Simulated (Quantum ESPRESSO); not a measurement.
# 1T-GeS2, 1 layer: parallel layout and speed, part 2 of 3

Wanted: time, iterations and memory of 1T-GeS2, 1 layer by layout of ranks, pools and threads.

Quantum ESPRESSO 7.5; plane-wave DFT, PBE, GBRV ultrasoft pseudopotentials.

So far. Step 3 (SCF with pw.x: 4 ranks, 2 pools, 1 thread a rank): Counted from each run's own zero (the valence top), the vacuum level differs from the first run's by +1 meV.

## (4) Self-consistent run: 4 ranks, 1 pool, 1 thread a rank

The input, c2.in:

```
&control
  prefix = 'c2'
  outdir = './out'
  pseudo_dir = './pseudo'
  calculation = 'scf'
  tprnfor = .true.
/
&system
  ibrav = 0
  nat = 3
  ntyp = 2
  ecutwfc = 40
  ecutrho = 200
  occupations = 'smearing'
  smearing = 'fd'
  degauss = 0.004
  assume_isolated = 'esm'
  esm_bc = 'bc1'
/
&electrons
  conv_thr = 1e-07
  mixing_beta = 0.4
  electron_maxstep = 120
  mixing_mode = 'local-TF'
/
ATOMIC_SPECIES
  S   32.0600  s_pbe_v1.4.uspp.F.UPF
  Ge  72.6300  ge_pbe_v1.4.uspp.F.UPF
CELL_PARAMETERS angstrom
  3.45000000000000 0.00000000000000 0.00000000000000
  -1.72500000000000 2.98778764305631 0.00000000000000
  0.00000000000000 0.00000000000000 18.78885438199983
ATOMIC_POSITIONS crystal
  S   0.666666666667 0.333333333333 -0.047604136624
  Ge  0.000000000000 0.000000000000 0.000000000000
  S   0.333333333333 0.666666666667 0.047604136624
K_POINTS automatic
  12 12 1 0 0 0
```

Launch:

```
$ OMP_NUM_THREADS=1 mpirun -n 4 pw.x -nk 1 -in c2.in > c2.out
```

Output:

```text
[banner, memory and clock lines left out]
Program PWSCF v.7.5 starts
[...]
Message from routine setup:
[...]
number of electrons       =        26.00
     number of Kohn-Sham states=           17
     kinetic-energy cutoff     =      40.0000  Ry
     charge density cutoff     =     200.0000  Ry
[...]
number of k points=    19  Fermi-Dirac smearing, width (Ry)=  0.0040
[...]
Dense  grid:    62493 G-vectors     FFT dimensions: (  30,  30, 160)
[...]
negative rho (up, down):  2.089E-04 0.000E+00
     Starting wfcs are   17 randomized atomic wfcs
[...]
negative rho (up, down):  1.615E-07 0.000E+00
[...]
estimated scf accuracy    <       0.11339112 Ry
[...]
estimated scf accuracy    <       0.06165561 Ry
[...]
estimated scf accuracy    <       0.00479818 Ry
[...]
estimated scf accuracy    <       0.00285218 Ry
[...]
estimated scf accuracy    <       0.00220934 Ry
[...]
estimated scf accuracy    <       0.00066059 Ry
[...]
estimated scf accuracy    <       0.00029460 Ry
[...]
negative rho (up, down):  1.914E-04 0.000E+00
[...]
estimated scf accuracy    <       0.00018011 Ry
[...]
negative rho (up, down):  1.060E-04 0.000E+00
[...]
estimated scf accuracy    <       0.00047238 Ry
[...]
negative rho (up, down):  3.322E-04 0.000E+00
[...]
estimated scf accuracy    <       0.00031099 Ry
[...]
negative rho (up, down):  2.520E-04 0.000E+00
[...]
estimated scf accuracy    <       0.00017730 Ry
[...]
negative rho (up, down):  6.867E-05 0.000E+00
[...]
estimated scf accuracy    <       0.00007740 Ry
[...]
negative rho (up, down):  3.078E-05 0.000E+00
[...]
estimated scf accuracy    <       0.00000271 Ry
[...]
negative rho (up, down):  3.492E-05 0.000E+00
[...]
estimated scf accuracy    <       0.00000315 Ry
[...]
negative rho (up, down):  5.038E-05 0.000E+00
[...]
estimated scf accuracy    <       0.00000044 Ry
[...]
negative rho (up, down):  4.398E-05 0.000E+00
[...]
estimated scf accuracy    <       0.00000154 Ry
[...]
negative rho (up, down):  4.493E-05 0.000E+00
[...]
estimated scf accuracy    <       0.00000032 Ry
[...]
negative rho (up, down):  5.096E-05 0.000E+00
[...]
estimated scf accuracy    <       0.00000103 Ry
[...]
negative rho (up, down):  5.267E-05 0.000E+00
[...]
the Fermi energy is    -5.1175 ev
!    total energy              =    -261.64837519 Ry
     estimated scf accuracy    <          2.2E-09 Ry
     smearing contrib. (-TS)   =      -0.00000006 Ry
     internal energy E=F+TS    =    -261.64837514 Ry
[...]
one-electron contribution =     278.00539081 Ry
     hartree contribution      =    -132.48231503 Ry
     xc contribution           =     -75.83932556 Ry
     ewald contribution        =    -331.33212536 Ry
     convergence has been achieved in  19 iterations
     negative rho (up, down):  5.267E-05 0.000E+00
[...]
Total force =     0.347575     Total SCF correction =     0.000022
[...]
```

Elapsed: 14 s, on 4 MPI ranks of AMD EPYC 9R45, shared host; peak memory 0.3 GiB.

The program's own clock; routines nest. Time by routine:

| routine | wall time (s) | calls |
| --- | --- | --- |
| PWSCF | 12.94 | 1 |
| electrons | 11.94 | 1 |
| c_bands | 7.89 | 20 |
| cegterg | 7.51 | 380 |
| h_psi | 5.86 | 3298 |
| fftw | 5.7 | 50630 |
| vloc_psi | 5.22 | 3298 |
| sum_band | 2.26 | 20 |
| newd | 1.19 | 20 |
| init_run | 0.78 | 1 |
| ffts | 0.56 | 2030 |
| mix_rho | 0.52 | 20 |
| cdiaghg | 0.49 | 3260 |
| calbec | 0.43 | 3754 |

Counted from each run's own zero (the valence top), the vacuum level differs from the first run's by +2 meV.

## (5) Self-consistent run: 2 ranks, 2 pools, 2 threads a rank

c3.in, as its differences from the input of step 4:

```diff
@@ -1,3 +1,3 @@
 &control
-  prefix = 'c2'
+  prefix = 'c3'
   outdir = './out'
```

Launch:

```
$ OMP_NUM_THREADS=2 mpirun -n 2 pw.x -nk 2 -in c3.in > c3.out
```

Output:

```text
[banner, memory and clock lines left out]
Program PWSCF v.7.5 starts
[...]
Message from routine setup:
[...]
number of electrons       =        26.00
     number of Kohn-Sham states=           17
     kinetic-energy cutoff     =      40.0000  Ry
     charge density cutoff     =     200.0000  Ry
[...]
number of k points=    19  Fermi-Dirac smearing, width (Ry)=  0.0040
[...]
Dense  grid:    62493 G-vectors     FFT dimensions: (  30,  30, 160)
[...]
negative rho (up, down):  2.089E-04 0.000E+00
     Starting wfcs are   17 randomized atomic wfcs
[...]
negative rho (up, down):  1.649E-07 0.000E+00
[...]
estimated scf accuracy    <       0.11324664 Ry
[...]
estimated scf accuracy    <       0.06157384 Ry
[...]
estimated scf accuracy    <       0.00489661 Ry
[...]
estimated scf accuracy    <       0.00274887 Ry
[...]
estimated scf accuracy    <       0.00244508 Ry
[...]
estimated scf accuracy    <       0.00060930 Ry
[...]
estimated scf accuracy    <       0.00044796 Ry
[...]
negative rho (up, down):  3.288E-04 0.000E+00
[...]
estimated scf accuracy    <       0.00019156 Ry
[...]
negative rho (up, down):  3.116E-04 0.000E+00
[...]
estimated scf accuracy    <       0.00098099 Ry
[...]
negative rho (up, down):  3.565E-04 0.000E+00
[...]
estimated scf accuracy    <       0.00077006 Ry
[...]
negative rho (up, down):  3.432E-04 0.000E+00
[...]
estimated scf accuracy    <       0.00000959 Ry
[...]
negative rho (up, down):  3.709E-05 0.000E+00
[...]
estimated scf accuracy    <       0.00009549 Ry
[...]
negative rho (up, down):  6.658E-05 0.000E+00
[...]
estimated scf accuracy    <       0.00002231 Ry
[...]
negative rho (up, down):  3.961E-05 0.000E+00
[...]
estimated scf accuracy    <       0.00000332 Ry
[...]
negative rho (up, down):  5.267E-05 0.000E+00
[...]
the Fermi energy is    -5.1156 ev
!    total energy              =    -261.64837496 Ry
     estimated scf accuracy    <       0.00000007 Ry
     smearing contrib. (-TS)   =      -0.00000006 Ry
     internal energy E=F+TS    =    -261.64837490 Ry
[...]
one-electron contribution =     278.00050721 Ry
     hartree contribution      =    -132.47723768 Ry
     xc contribution           =     -75.83951907 Ry
     ewald contribution        =    -331.33212536 Ry
     convergence has been achieved in  15 iterations
     negative rho (up, down):  5.267E-05 0.000E+00
[...]
Total force =     0.346966     Total SCF correction =     0.000349
[...]
```

Run time: 33 s. Hardware: 2 MPI ranks; peak memory 0.24 GiB.

Read from the output:

| Quantity | Value |
| --- | --- |
| Fermi energy | -5.116 eV |
| valence top, on the run's zero | -5.819 eV |
| conduction bottom, on the run's zero | -4.562 eV |
| vacuum line at the lower end of the cell, over the valence top | 5.819 eV |
| vacuum line at the upper end of the cell, over the valence top | 5.819 eV |

The program's own clock; routines nest. Time by routine:

| routine | wall time (s) | calls |
| --- | --- | --- |
| PWSCF | 31.92 | 1 |
| electrons | 29.12 | 1 |
| c_bands | 21.88 | 16 |
| fftw | 19.05 | 22948 |
| cegterg | 18.98 | 160 |
| h_psi | 18.07 | 1492 |
| vloc_psi | 17.37 | 1492 |
| sum_band | 4.44 | 16 |
| init_run | 2.42 | 1 |
| newd | 1.84 | 16 |
| hinit0 | 0.93 | 1 |
| ffts | 0.91 | 1530 |
| mix_rho | 0.77 | 16 |
| wfcinit | 0.75 | 1 |

Counted from each run's own zero (the valence top), the vacuum level differs from the first run's by -1 meV.

## (6) Ground state: 2 ranks, 1 pool, 2 threads a rank

c4.in, as its differences from the input of step 5:

```diff
@@ -1,3 +1,3 @@
 &control
-  prefix = 'c3'
+  prefix = 'c4'
   outdir = './out'
```

Launch:

```
$ OMP_NUM_THREADS=2 mpirun -n 2 pw.x -nk 1 -in c4.in > c4.out
```

Output:

```text
[banner, memory and clock lines left out]
Program PWSCF v.7.5 starts
[...]
Message from routine setup:
[...]
number of electrons       =        26.00
     number of Kohn-Sham states=           17
     kinetic-energy cutoff     =      40.0000  Ry
     charge density cutoff     =     200.0000  Ry
[...]
number of k points=    19  Fermi-Dirac smearing, width (Ry)=  0.0040
[...]
Dense  grid:    62493 G-vectors     FFT dimensions: (  30,  30, 160)
[...]
negative rho (up, down):  2.089E-04 0.000E+00
     Starting wfcs are   17 randomized atomic wfcs
[...]
negative rho (up, down):  1.585E-07 0.000E+00
[...]
estimated scf accuracy    <       0.11298818 Ry
[...]
estimated scf accuracy    <       0.06142295 Ry
[...]
estimated scf accuracy    <       0.00436657 Ry
[...]
estimated scf accuracy    <       0.00250309 Ry
[...]
estimated scf accuracy    <       0.00196321 Ry
[...]
estimated scf accuracy    <       0.00058240 Ry
[...]
estimated scf accuracy    <       0.00029953 Ry
[...]
negative rho (up, down):  3.045E-04 0.000E+00
[...]
estimated scf accuracy    <       0.00013709 Ry
[...]
negative rho (up, down):  2.015E-04 0.000E+00
[...]
estimated scf accuracy    <       0.00037183 Ry
[...]
negative rho (up, down):  3.442E-04 0.000E+00
[...]
estimated scf accuracy    <       0.00018459 Ry
[...]
negative rho (up, down):  1.985E-04 0.000E+00
[...]
estimated scf accuracy    <       0.00009393 Ry
[...]
negative rho (up, down):  5.977E-05 0.000E+00
[...]
estimated scf accuracy    <       0.00002940 Ry
[...]
negative rho (up, down):  4.796E-05 0.000E+00
[...]
estimated scf accuracy    <       0.00000022 Ry
[...]
negative rho (up, down):  4.155E-05 0.000E+00
[...]
estimated scf accuracy    <       0.00000080 Ry
[...]
negative rho (up, down):  4.321E-05 0.000E+00
[...]
estimated scf accuracy    <       0.00000055 Ry
[...]
negative rho (up, down):  5.222E-05 0.000E+00
[...]
estimated scf accuracy    <       0.00000027 Ry
[...]
negative rho (up, down):  5.267E-05 0.000E+00
[...]
the Fermi energy is    -5.1159 ev
!    total energy              =    -261.64837519 Ry
     estimated scf accuracy    <       0.00000002 Ry
     smearing contrib. (-TS)   =      -0.00000006 Ry
     internal energy E=F+TS    =    -261.64837514 Ry
[...]
one-electron contribution =     278.00535387 Ry
     hartree contribution      =    -132.48220917 Ry
     xc contribution           =     -75.83939448 Ry
     ewald contribution        =    -331.33212536 Ry
     convergence has been achieved in  17 iterations
     negative rho (up, down):  5.267E-05 0.000E+00
[...]
Total force =     0.347361     Total SCF correction =     0.000321
[...]
```

Run time: 20 s. Hardware: 2 MPI ranks; peak memory 0.36 GiB.

Numbers from this step:

* valence top, on the run's zero: -5.820 eV
* vacuum line at the lower end of the cell, over the valence top: 5.820 eV
* vacuum line at the upper end of the cell, over the valence top: 5.820 eV

The program's own clock; routines nest. Time by routine:

| routine | wall time (s) | calls |
| --- | --- | --- |
| PWSCF | 19.56 | 1 |
| electrons | 18.07 | 1 |
| c_bands | 11.71 | 18 |
| cegterg | 10.94 | 342 |
| h_psi | 8.65 | 2923 |
| fftw | 7.87 | 48378 |
| vloc_psi | 7.74 | 2923 |
| sum_band | 3.41 | 18 |
| newd | 2.04 | 18 |
| init_run | 1.15 | 1 |
| mix_rho | 0.79 | 18 |
| ffts | 0.71 | 1784 |
| calbec | 0.65 | 3341 |
| hinit0 | 0.55 | 1 |

Counted from each run's own zero (the valence top), the vacuum level differs from the first run's by +0 meV.

## (7) Self-consistent run: 1 rank, 1 pool, 4 threads a rank

c5.in, as its differences from the input of step 6:

```diff
@@ -1,3 +1,3 @@
 &control
-  prefix = 'c4'
+  prefix = 'c5'
   outdir = './out'
```

Launch:

```
$ OMP_NUM_THREADS=4 pw.x -nk 1 -in c5.in > c5.out
```

Output:

```text
[banner, memory and clock lines left out]
Program PWSCF v.7.5 starts
[...]
Message from routine setup:
[...]
number of electrons       =        26.00
     number of Kohn-Sham states=           17
     kinetic-energy cutoff     =      40.0000  Ry
     charge density cutoff     =     200.0000  Ry
[...]
number of k points=    19  Fermi-Dirac smearing, width (Ry)=  0.0040
[...]
Dense  grid:    62493 G-vectors     FFT dimensions: (  30,  30, 160)
[...]
negative rho (up, down):  2.089E-04 0.000E+00
     Starting wfcs are   17 randomized atomic wfcs
[...]
negative rho (up, down):  1.585E-07 0.000E+00
[...]
estimated scf accuracy    <       0.11333914 Ry
[...]
estimated scf accuracy    <       0.06148704 Ry
[...]
estimated scf accuracy    <       0.00473659 Ry
[...]
estimated scf accuracy    <       0.00266990 Ry
[...]
estimated scf accuracy    <       0.00231010 Ry
[...]
estimated scf accuracy    <       0.00059144 Ry
[...]
estimated scf accuracy    <       0.00036426 Ry
[...]
negative rho (up, down):  4.002E-04 0.000E+00
[...]
estimated scf accuracy    <       0.00016216 Ry
[...]
negative rho (up, down):  3.105E-04 0.000E+00
[...]
estimated scf accuracy    <       0.00064835 Ry
[...]
negative rho (up, down):  1.971E-04 0.000E+00
[...]
estimated scf accuracy    <       0.00034939 Ry
[...]
negative rho (up, down):  2.025E-04 0.000E+00
[...]
estimated scf accuracy    <       0.00016827 Ry
[...]
negative rho (up, down):  3.853E-05 0.000E+00
[...]
estimated scf accuracy    <       0.00008604 Ry
[...]
negative rho (up, down):  3.898E-05 0.000E+00
[...]
estimated scf accuracy    <       0.00000122 Ry
[...]
negative rho (up, down):  2.935E-05 0.000E+00
[...]
estimated scf accuracy    <       0.00000514 Ry
[...]
negative rho (up, down):  4.695E-05 0.000E+00
[...]
estimated scf accuracy    <       0.00000175 Ry
[...]
negative rho (up, down):  4.782E-05 0.000E+00
[...]
estimated scf accuracy    <       0.00000040 Ry
[...]
negative rho (up, down):  5.266E-05 0.000E+00
[...]
the Fermi energy is    -5.1154 ev
!    total energy              =    -261.64837514 Ry
     estimated scf accuracy    <       0.00000010 Ry
     smearing contrib. (-TS)   =      -0.00000006 Ry
     internal energy E=F+TS    =    -261.64837508 Ry
[...]
one-electron contribution =     278.00727189 Ry
     hartree contribution      =    -132.48422027 Ry
     xc contribution           =     -75.83930135 Ry
     ewald contribution        =    -331.33212536 Ry
     convergence has been achieved in  17 iterations
     negative rho (up, down):  5.266E-05 0.000E+00
[...]
Total force =     0.347458     Total SCF correction =     0.000595
[...]
```

Wall time 92 s (1 MPI rank); peak memory 0.29 GiB.

Read from the output:

```
Fermi energy                                                   : -5.115 eV
valence top, on the run's zero                                 : -5.819 eV
vacuum line at the lower end of the cell, over the valence top : 5.819 eV
vacuum line at the upper end of the cell, over the valence top : 5.819 eV
```

The program's own clock; routines nest. Time by routine:

| routine | wall time (s) | calls |
| --- | --- | --- |
| PWSCF | 91.91 | 1 |
| electrons | 87.56 | 1 |
| fftw | 71.06 | 47204 |
| c_bands | 69.27 | 18 |
| cegterg | 67.64 | 342 |
| h_psi | 65.72 | 2976 |
| vloc_psi | 64.48 | 2976 |
| sum_band | 13.09 | 18 |
| newd | 4.14 | 18 |
| init_run | 3.87 | 1 |
| wfcinit | 1.66 | 1 |
| hinit0 | 1.2 | 1 |
| ffts | 1.09 | 1778 |
| init_us_2 | 0.94 | 722 |

Counted from each run's own zero (the valence top), the vacuum level differs from the first run's by -1 meV.

## (8) Ground state: 2 ranks, 2 pools, 1 thread a rank

c6.in, as its differences from the input of step 7:

```diff
@@ -1,3 +1,3 @@
 &control
-  prefix = 'c5'
+  prefix = 'c6'
   outdir = './out'
```

Launch:

```
$ OMP_NUM_THREADS=1 mpirun -n 2 pw.x -nk 2 -in c6.in > c6.out
```

Output:

```text
[banner, memory and clock lines left out]
Program PWSCF v.7.5 starts
[...]
Message from routine setup:
[...]
number of electrons       =        26.00
     number of Kohn-Sham states=           17
     kinetic-energy cutoff     =      40.0000  Ry
     charge density cutoff     =     200.0000  Ry
[...]
number of k points=    19  Fermi-Dirac smearing, width (Ry)=  0.0040
[...]
Dense  grid:    62493 G-vectors     FFT dimensions: (  30,  30, 160)
[...]
negative rho (up, down):  2.089E-04 0.000E+00
     Starting wfcs are   17 randomized atomic wfcs
[...]
negative rho (up, down):  1.649E-07 0.000E+00
[...]
estimated scf accuracy    <       0.11324664 Ry
[...]
estimated scf accuracy    <       0.06157384 Ry
[...]
estimated scf accuracy    <       0.00489661 Ry
[...]
estimated scf accuracy    <       0.00274887 Ry
[...]
estimated scf accuracy    <       0.00244508 Ry
[...]
estimated scf accuracy    <       0.00060930 Ry
[...]
estimated scf accuracy    <       0.00044796 Ry
[...]
negative rho (up, down):  3.288E-04 0.000E+00
[...]
estimated scf accuracy    <       0.00019156 Ry
[...]
negative rho (up, down):  3.122E-04 0.000E+00
[...]
estimated scf accuracy    <       0.00098099 Ry
[...]
negative rho (up, down):  3.680E-04 0.000E+00
[...]
estimated scf accuracy    <       0.00077004 Ry
[...]
negative rho (up, down):  2.913E-04 0.000E+00
[...]
estimated scf accuracy    <       0.00000963 Ry
[...]
negative rho (up, down):  1.730E-05 0.000E+00
[...]
estimated scf accuracy    <       0.00008288 Ry
[...]
negative rho (up, down):  4.602E-05 0.000E+00
[...]
estimated scf accuracy    <       0.00002322 Ry
[...]
negative rho (up, down):  3.584E-05 0.000E+00
[...]
estimated scf accuracy    <       0.00000355 Ry
[...]
negative rho (up, down):  4.070E-05 0.000E+00
[...]
estimated scf accuracy    <       0.00000031 Ry
[...]
negative rho (up, down):  3.965E-05 0.000E+00
[...]
estimated scf accuracy    <       0.00000074 Ry
[...]
negative rho (up, down):  4.116E-05 0.000E+00
[...]
estimated scf accuracy    <       0.00000124 Ry
[...]
negative rho (up, down):  5.269E-05 0.000E+00
[...]
the Fermi energy is    -5.1212 ev
!    total energy              =    -261.64837519 Ry
     estimated scf accuracy    <       0.00000004 Ry
     smearing contrib. (-TS)   =      -0.00000006 Ry
     internal energy E=F+TS    =    -261.64837513 Ry
[...]
one-electron contribution =     278.00180790 Ry
     hartree contribution      =    -132.47863887 Ry
     xc contribution           =     -75.83941880 Ry
     ewald contribution        =    -331.33212536 Ry
     convergence has been achieved in  18 iterations
     negative rho (up, down):  5.269E-05 0.000E+00
[...]
Total force =     0.347558     Total SCF correction =     0.000440
[...]
```

Elapsed: 26 s, on 2 MPI ranks; peak memory 0.33 GiB; 51 s of CPU time.

This step gave:

```
Fermi energy                                                   : -5.121 eV
valence top, on the run's zero                                 : -5.825 eV
conduction bottom, on the run's zero                           : -4.568 eV
vacuum line at the lower end of the cell, over the valence top : 5.825 eV
vacuum line at the upper end of the cell, over the valence top : 5.825 eV
```

The program's own clock; routines nest. Time by routine:

| routine | wall time (s) | calls |
| --- | --- | --- |
| PWSCF | 25.08 | 1 |
| electrons | 22.67 | 1 |
| c_bands | 14.25 | 19 |
| cegterg | 12.42 | 190 |
| h_psi | 9.82 | 1655 |
| fftw | 8.62 | 26628 |
| vloc_psi | 8.3 | 1655 |
| sum_band | 4.04 | 19 |
| newd | 2.41 | 19 |
| init_run | 2.07 | 1 |
| mix_rho | 1.63 | 19 |
| ffts | 1.4 | 1905 |
| calbec | 0.96 | 1885 |
| hinit0 | 0.84 | 1 |

Counted from each run's own zero (the valence top), the vacuum level differs from the first run's by +5 meV.

[end of part 2 of 3]

[Logs are printed without paths, hosts, clocks, repeated set-up lines and the standing remarks that a program may print on its own settings, such as how far it seeks lower states.]

[Hosts, paths, dates, database ids (printed as entryN), source tags and the programs' standing remarks are cut or masked in the printed files.]

[Maps of the electrostatic potential energy from the unnamed code leave out the sawtooth potential of an applied field or a dipole correction, so their vacuum need not be flat; planar profiles and work functions include it.]
